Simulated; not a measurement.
# Barriers and T(E) in SiC/GaN/Hf, part 2 of 5

Aim: where the metal's Fermi level sits in the semiconductor's gap in SiC/GaN/Hf, and what the stack passes. The semiconductor is SiC zinc blende(111), undoped, with its far face capped by hydrogen, and the metal is Hf hcp(0001), with GaN zinc blende(111) between them (whole bilayers). After relaxation the nearest pair at the metal is Hf–Ga at 3.11 Å, at a slant. The common net has a side of 3.097 Å, which strains the semiconductor by +0.0 %, the layer between by -3.7 % and the metal by -3.2 %, against typed lattice constants near PBE's. The first steps treat the bulk crystals alone.

PBE DFT, plane waves, PAW files (the session's first sound run).

So far. Step 2 (The strained electrode, 6 atoms, electrode SiC zinc …): Little changed from the start: no atom moved by 0.005 Å and no cell edge by 0.1 %.

## (4) Relaxation

System of this step: SiC/GaN/Hf. The cell holds 18 atoms: 3 C, 3 Si, 3 N, 3 Ga, 5 Hf and 1 H. Its edges and angles: a = 3.097 Å, b = 3.097 Å, c = 42.387 Å, α = 90.0°, β = 90.0°, γ = 120.0°. Vacuum lies along c.

The bonds at the contact set its dipole, and with it the barrier heights, so the interface is relaxed first in a short slab. The dipole correction removes the field between the unlike outer faces.

input.yaml

```yaml
crystal:
  lattice:
    - [3.097, 0.0, 0.0]
    - [-1.5485, 2.6820806755, 0.0]
    - [0.0, 0.0, 42.3866654863]
  atoms:
    - { symbol: C, position: [0.0, 0.0, 0.1887386023] }
    - { symbol: Si, position: [0.33333333, 0.66666667, 0.2036540665] }
    - { symbol: C, position: [0.33333333, 0.66666667, 0.2484004591] }
    - { symbol: Si, position: [0.66666667, 0.33333333, 0.2633159233] }
    - { symbol: C, position: [0.66666667, 0.33333333, 0.3080623159] }
    - { symbol: Si, position: [0.0, 0.0, 0.3229777801] }
    - { symbol: "N", position: [0.0, 0.0, 0.3670954284] }
    - { symbol: Ga, position: [0.33333333, 0.66666667, 0.3829950124] }
    - { symbol: "N", position: [0.33333333, 0.66666667, 0.4306937644] }
    - { symbol: Ga, position: [0.66666667, 0.33333333, 0.4465933484] }
    - { symbol: "N", position: [0.66666667, 0.33333333, 0.4942921004] }
    - { symbol: Ga, position: [0.0, 0.0, 0.5101916844] }
    - { symbol: Hf, position: [0.33333333, 0.66666667, 0.56761011] }
    - { symbol: Hf, position: [0.66666667, 0.33333333, 0.628522932] }
    - { symbol: Hf, position: [0.33333333, 0.66666667, 0.6894357539] }
    - { symbol: Hf, position: [0.66666667, 0.33333333, 0.7503485758] }
    - { symbol: Hf, position: [0.33333333, 0.66666667, 0.8112613977] }
    - { symbol: H, position: [0.0, 0.0, 0.1627870445] }
kpoints:
  mp_grid: { grid: [8, 8, 1] }
scf:
  occupations: { method: fermi_dirac, width: 0.1 }
  max_iter: 150
hamiltonian:
  xc: pbe
efield:
  axis: 3
  dipole_correction: true
relax:
  f_tol: 0.04
  max_steps: 60
output:
  forces: true
```

Started as:

```
> dft run input.yaml --threads 4 --pin off --max-ram 16384MiB --backend cpu --events-out ev --progress --plain --runs-dir out
```

Numbers of over 12 decimals in the logs are rounded to 6 here.

The program printed:

```text
[...]
Crystal: 18 atoms, lattice volume = 352.081 Å³
Basis set: ecut = 420 eV, 6861 PW (Γ), exchange–correlation on 48×48×576 points (8 copies of the dense FFT grid, shifted against one another)
Bands: 126, of which v1, the nominal top of the filled ones, is band 105 counted from 1 (104 counted from 0)
Symmetry: 6 space group operations
[...]
k-points: 10 of 64 (time reversal used)
[...]
SCF iter   1: F=—  HF=-93786.749263 eV  |F-HF|=—  |Δ(HF+E_count)|=         —  Δρ=1.01e-2  dr2=2.81e1  ethr=1.77e-3  p=-0.050 e·Å  D=-2.59e-2 V/Å  ΔV_dip=1.10 eV  dr2_dipole=1.11e1  V_vac-E_F(+/−)=4.49/3.39 eV  ⟨swp⟩=6.9  Hψ=5206  notcnv=0  defer=32
efield: sawtooth ramp at fractional position 0.9370 (placed from the atoms, in the widest stretch of the axis that holds none; the zero of the levels goes with the place), width 0.1000; the density the first Hamiltonian is built on has a dipole p = -0.050 e·Å; the dipole correction subtracts the counter field D = -2.59e-2 V/Å, which shifts the + side's vacuum level by +1.10 eV against the − side's; the planar-averaged density in the ramp window peaks in size at 2.0e-4 e/Å³
[...]
SCF iter   2: F=—  HF=-93812.050806 eV  |F-HF|=—  |Δ(HF+E_count)|=    2.53e1  Δρ=8.67e-2  dr2=7.16e3  ethr=1.77e-3  p=-0.349 e·Å  D=-1.80e-1 V/Å  ΔV_dip=7.61 eV  dr2_dipole=8.92e3  V_vac-E_F(+/−)=5.94/-1.67 eV  ⟨swp⟩=12.4  Hψ=4623  notcnv=0  defer=52  recentre
[...]
SCF iter  18: F=-93786.198689 eV  HF=-93786.198711 eV  |F-HF|=2.14e-5  |Δ(HF+E_count)|=   3.97e-6  Δρ=1.04e-5  dr2=1.02e-5  ethr=1.91e-8  p=-0.106 e·Å  D=-5.46e-2 V/Å  ΔV_dip=2.32 eV  dr2_dipole=1.21e-5  V_vac-E_F(+/−)=4.43/2.11 eV  ⟨swp⟩=4.0  Hψ=3557  notcnv=0
WARN: efield: at this solve's end the planar-averaged density reaches 9.00e-5 e/Å³ inside the ramp window [0.9134, 0.0606] (bound 1e-5 e/Å³), and -1.26e-5 e/Å³ on another of its planes; the window's nearer edge stands 4.33 Å from this solve's nearest atom along the axis. Its work functions, free energy, forces, stress, dipole, levels and responses can be off, and this figure does not tell by how much. A short vacuum, a low `basis.ecutwfc` or `basis.ecutrho_ratio` and negative occupations (`scf.occupations.method`) can put density there. See the manual's quickstart, § The vacuum guard
SCF 1 converged in 18 iterations: F = -93786.198689 eV  dr2 = 1.02e-5
[...]
relax step   1: F+E_penalty+E_count = -93786.19868928 eV  Δ(F+E_penalty+E_count) = +0.000e0 eV  max|allowed force component| = 2.396e0 eV/Å  Δτ_max = 0.0000 Å  (18 SCF iters, dr2 threshold 4.00e-5 eV, accepted)
[...]
SCF iter   1: F=—  HF=-93786.701346 eV  |F-HF|=—  |Δ(HF+E_count)|=         —  Δρ=9.22e-3  dr2=1.67e0  ethr=7.87e-4  p=-0.106 e·Å  D=-5.46e-2 V/Å  ΔV_dip=2.32 eV  dr2_dipole=1.37e-2  V_vac-E_F(+/−)=4.47/2.16 eV  ⟨swp⟩=1.0  Hψ=4241  notcnv=0  defer=28
efield: sawtooth ramp at fractional position 0.9370 (handed on by an earlier solve), width 0.1000; the density the first Hamiltonian is built on has a dipole p = -0.106 e·Å; the dipole correction subtracts the counter field D = -5.46e-2 V/Å, which shifts the + side's vacuum level by +2.32 eV against the − side's; the planar-averaged density in the ramp window peaks in size at 6.9e-5 e/Å³
[...]
SCF iter   2: F=—  HF=-93786.680780 eV  |F-HF|=—  |Δ(HF+E_count)|=   2.06e-2  Δρ=7.88e-3  dr2=1.33e0  ethr=7.87e-4  p=-0.141 e·Å  D=-7.26e-2 V/Å  ΔV_dip=3.08 eV  dr2_dipole=4.36e-2  V_vac-E_F(+/−)=4.35/1.27 eV  ⟨swp⟩=4.3  Hψ=3070  notcnv=0  defer=28
[...]
SCF iter   7: F=-93786.507471 eV  HF=-93786.507473 eV  |F-HF|=2.61e-6  |Δ(HF+E_count)|=   1.82e-5  Δρ=5.47e-5  dr2=1.40e-5  ethr=3.72e-8  p=-0.113 e·Å  D=-5.80e-2 V/Å  ΔV_dip=2.46 eV  dr2_dipole=9.32e-7  V_vac-E_F(+/−)=4.41/1.95 eV  ⟨swp⟩=4.1  Hψ=4209  notcnv=0
[...]
SCF 2 converged in 7 iterations: F = -93786.507471 eV  dr2 = 1.40e-5
relax step   2: F+E_penalty+E_count = -93786.50747059 eV  Δ(F+E_penalty+E_count) = -3.088e-1 eV  max|allowed force component| = 1.236e0 eV/Å  Δτ_max = 0.1949 Å  (7 SCF iters, dr2 threshold 1.00e-4 eV, accepted)
[...]
SCF iter   7: F=-93786.694344 eV  HF=-93786.694345 eV  |F-HF|=3.35e-7  |Δ(HF+E_count)|=   6.30e-6  Δρ=3.84e-5  dr2=8.93e-6  ethr=2.30e-8  p=-0.114 e·Å  D=-5.86e-2 V/Å  ΔV_dip=2.48 eV  dr2_dipole=9.75e-8  V_vac-E_F(+/−)=4.44/1.96 eV  ⟨swp⟩=4.0  Hψ=3707  notcnv=0
[...]
SCF 3 converged in 7 iterations: F = -93786.694344 eV  dr2 = 8.93e-6
relax step   3: F+E_penalty+E_count = -93786.69434432 eV  Δ(F+E_penalty+E_count) = -1.869e-1 eV  max|allowed force component| = 7.700e-1 eV/Å  Δτ_max = 0.0890 Å  (7 SCF iters, dr2 threshold 9.55e-5 eV, accepted)
[...]
relax step   4: F+E_penalty+E_count = -93786.69327672 eV  Δ(F+E_penalty+E_count) = +1.068e-3 eV  max|allowed force component| = 8.834e-1 eV/Å  Δτ_max = 0.0801 Å  (6 SCF iters, dr2 threshold 1.00e-4 eV, rejected (line search))
[...]
relax step   5: F+E_penalty+E_count = -93786.72148614 eV  Δ(F+E_penalty+E_count) = -2.714e-2 eV  max|allowed force component| = 7.423e-2 eV/Å  Δτ_max = 0.0259 Å  (9 SCF iters, accepted)
SCF iter   1: F=—  HF=-93786.721823 eV  |F-HF|=—  |Δ(HF+E_count)|=         —  Δρ=4.94e-4  dr2=2.26e-3  ethr=7.40e-6  p=-0.110 e·Å  D=-5.66e-2 V/Å  ΔV_dip=2.40 eV  dr2_dipole=7.33e-4  V_vac-E_F(+/−)=4.43/2.03 eV  ⟨swp⟩=2.1  Hψ=2547  notcnv=0  defer=42
[...]
SCF iter   7: F=-93786.721869 eV  HF=-93786.721869 eV  |F-HF|=6.07e-9  |Δ(HF+E_count)|=   4.38e-8  Δρ=2.60e-6  dr2=3.74e-8  ethr=4.78e-11  p=-0.110 e·Å  D=-5.67e-2 V/Å  ΔV_dip=2.41 eV  dr2_dipole=6.72e-10  V_vac-E_F(+/−)=4.43/2.03 eV  ⟨swp⟩=5.0  Hψ=4500  notcnv=0
[...]
SCF 6 converged in 7 iterations: F = -93786.721869 eV  dr2 = 3.74e-8
relax step   6: F+E_penalty+E_count = -93786.72186905 eV  Δ(F+E_penalty+E_count) = -3.829e-4 eV  max|allowed force component| = 2.058e-2 eV/Å  Δτ_max = 0.0068 Å  (7 SCF iters, accepted)
NSCF: frozen V_eff on 10 k-points
the band table was solved once a step of the walk had ended and its energy, with any forces and stress, was formed, with the checks that follow a solve (5976 applications of the Hamiltonian). They found nothing against the state; the energy, forces and stress were not computed again (output.eigenvalues in the input reference)
SCF converged after 7 iterations
Free energy (F): -93786.721869 eV
[...]
Internal energy: -93786.553347 eV  (E = F + TS)
E sigma→0 (E₀):  -93786.637608 eV
Entropy (-TS):   -0.168522 eV (-9.362 meV/atom)
Fermi energy:    9.695186 eV
Dipole field:    D = -0.056716 V/Å  (p = -0.110353 e·Å, saw-weighted, corrected)
Work function:   Φ+ = 4.4296 eV (in doubt: plateau slope 1.5e-2 eV/Å)   Φ− = 2.0280 eV
Levels:          The Fermi level and band energies are counted from a zero that moves with the ramp; work functions are not
Vacuum region:   at the solve's end the planar-averaged density reaches 9.41e-5 e/Å³ inside the ramp window [0.9134, 0.0606] (bound 1e-5 e/Å³), and -1.15e-5 e/Å³ on another of its planes
[...]
--- Forces (eV/Å), atoms counted from 1 ---
  atom   1  C     -0.00000000     0.00000000     0.00020547
  atom   2  Si     0.00000000    -0.00000000     0.00283615
  atom   3  C     -0.00000000     0.00000000     0.00066734
  atom   4  Si     0.00000000    -0.00000000    -0.00232135
  atom   5  C     -0.00000000     0.00000000     0.00184353
  atom   6  Si     0.00000000    -0.00000000     0.00220205
  atom   7  N     -0.00000000     0.00000000    -0.01422803
  atom   8  Ga     0.00000000    -0.00000000     0.00566803
  atom   9  N     -0.00000000     0.00000000    -0.00454745
  atom  10  Ga     0.00000000    -0.00000000    -0.00495423
  atom  11  N      0.00000000    -0.00000000     0.02059172
  atom  12  Ga     0.00000000    -0.00000000    -0.01098098
  atom  13  Hf    -0.00000000     0.00000000     0.00380125
  atom  14  Hf     0.00000000    -0.00000000    -0.00024919
  atom  15  Hf    -0.00000000     0.00000000     0.00126337
  atom  16  Hf     0.00000000    -0.00000000    -0.00135963
  atom  17  Hf    -0.00000000     0.00000000     0.00035408
  atom  18  H      0.00000000    -0.00000000    -0.00066623
  max |Σ_I F_I| component: 1.26e-4 eV/Å
--- Band table (eV; the first three rows and the last of 10) ---
  k-point 0: bands = [... 101 lower, 9.7598, 9.9132, 10.4420, 10.6925, 10.7966, 10.9361, 10.9361, 11.0172, ... 17 higher]
  k-point 1: bands = [... 101 lower, 9.5033, 9.6694, 10.1722, 10.3157, 10.4191, 10.6604, 10.9410, 11.0419, ... 17 higher]
  k-point 2: bands = [... 101 lower, 8.8666, 9.1746, 9.4235, 9.6054, 10.1266, 10.2309, 10.5381, 10.8048, ... 17 higher]
  k-point 9: bands = [... 101 lower, 8.5503, 8.7161, 8.9706, 9.4189, 9.7319, 9.8394, 10.0283, 10.0674, ... 17 higher]
--- Relaxed structure (6 steps of the walk, 5 accepted, 0 SCFs on fresh bases) ---
  F+E_penalty+E_count = -93786.72186905 eV   max|allowed force component| = 2.058e-2 eV/Å
  atoms:
    - { symbol: C, position: [1.548742234662254e-17, -1.8617938113791642e-17, 0.189460] }
    - { symbol: Si, position: [0.333333, 0.666667, 0.203484] }
    - { symbol: C, position: [0.333333, 0.666667, 0.248255] }
    - { symbol: Si, position: [0.666667, 0.333333, 0.262957] }
    - { symbol: C, position: [0.666667, 0.333333, 0.307979] }
    - { symbol: Si, position: [1.3187762517823636e-17, -1.8617938113791642e-17, 0.322185] }
    - { symbol: N, position: [1.0042410526179702e-17, -1.8617938113791645e-17, 0.364233] }
    - { symbol: Ga, position: [0.333333, 0.666667, 0.382795] }
    - { symbol: N, position: [0.333333, 0.666667, 0.427548] }
    - { symbol: Ga, position: [0.666667, 0.333333, 0.445962] }
    - { symbol: N, position: [0.666667, 0.333333, 0.490875] }
    - { symbol: Ga, position: [1.5110858155287963e-17, -1.8617938113791642e-17, 0.510665] }
    - { symbol: Hf, position: [0.333333, 0.666667, 0.570633] }
    - { symbol: Hf, position: [0.666667, 0.333333, 0.629484] }
    - { symbol: Hf, position: [0.333333, 0.666667, 0.691377] }
    - { symbol: Hf, position: [0.666667, 0.333333, 0.754060] }
    - { symbol: Hf, position: [0.333333, 0.666667, 0.811657] }
    - { symbol: H, position: [1.5272319972633387e-17, -1.8617938113791642e-17, 0.163367] }
```

The job ended after 88 s (4 threads of Arm Neoverse V2, shared host; peak memory 1.4 GiB).

This run has no spin polarisation although its electron count is odd.

The steps of the relaxation:

| step | energy less that of the first step (eV) | largest force component (eV/Å) |
| --- | --- | --- |
| 1 | 0.0000 | 2.3958 |
| 2 | -0.3088 | 1.2361 |
| 3 | -0.4957 | 0.7700 |
| 4 | -0.4946 | 0.8834 |
| 5 | -0.5228 | 0.0742 |
| 6 | -0.5232 | 0.0206 |

Relaxation step 4 was tried and not accepted.

Forces are held to the 6 operations that the run works with; a distortion that breaks them can't arise in this run.

The atoms that moved most (Å):

| atom | dx | dy | dz | length |
| --- | --- | --- | --- | --- |
| Hf16 | 0.000 | 0.000 | 0.157 | 0.157 |
| N11 | 0.000 | 0.000 | -0.145 | 0.145 |
| N9 | 0.000 | 0.000 | -0.133 | 0.133 |
| Hf13 | 0.000 | 0.000 | 0.128 | 0.128 |
| N7 | 0.000 | 0.000 | -0.121 | 0.121 |
| Hf15 | 0.000 | 0.000 | 0.082 | 0.082 |
| Hf14 | 0.000 | 0.000 | 0.041 | 0.041 |
| Si6 | 0.000 | 0.000 | -0.034 | 0.034 |

Numbers from this step:

```yaml
free_energy: -93786.7219 eV
fermi_energy: 9.695 eV
```

The largest force component on a free atom ends at 0.021 eV/Å. At one or more of this run's solves the program warned of density in the dipole ramp over its bound, where dipole, forces and levels can be off.

(Continued in part 3 of 5.)

[Logs are printed without paths, hosts, clocks, repeated set-up lines and the standing remarks that a program may print on its own settings, such as how far it seeks lower states.]

[Hosts, paths, dates, database ids (printed as entryN), source tags and the programs' standing remarks are cut or masked in the printed files.]
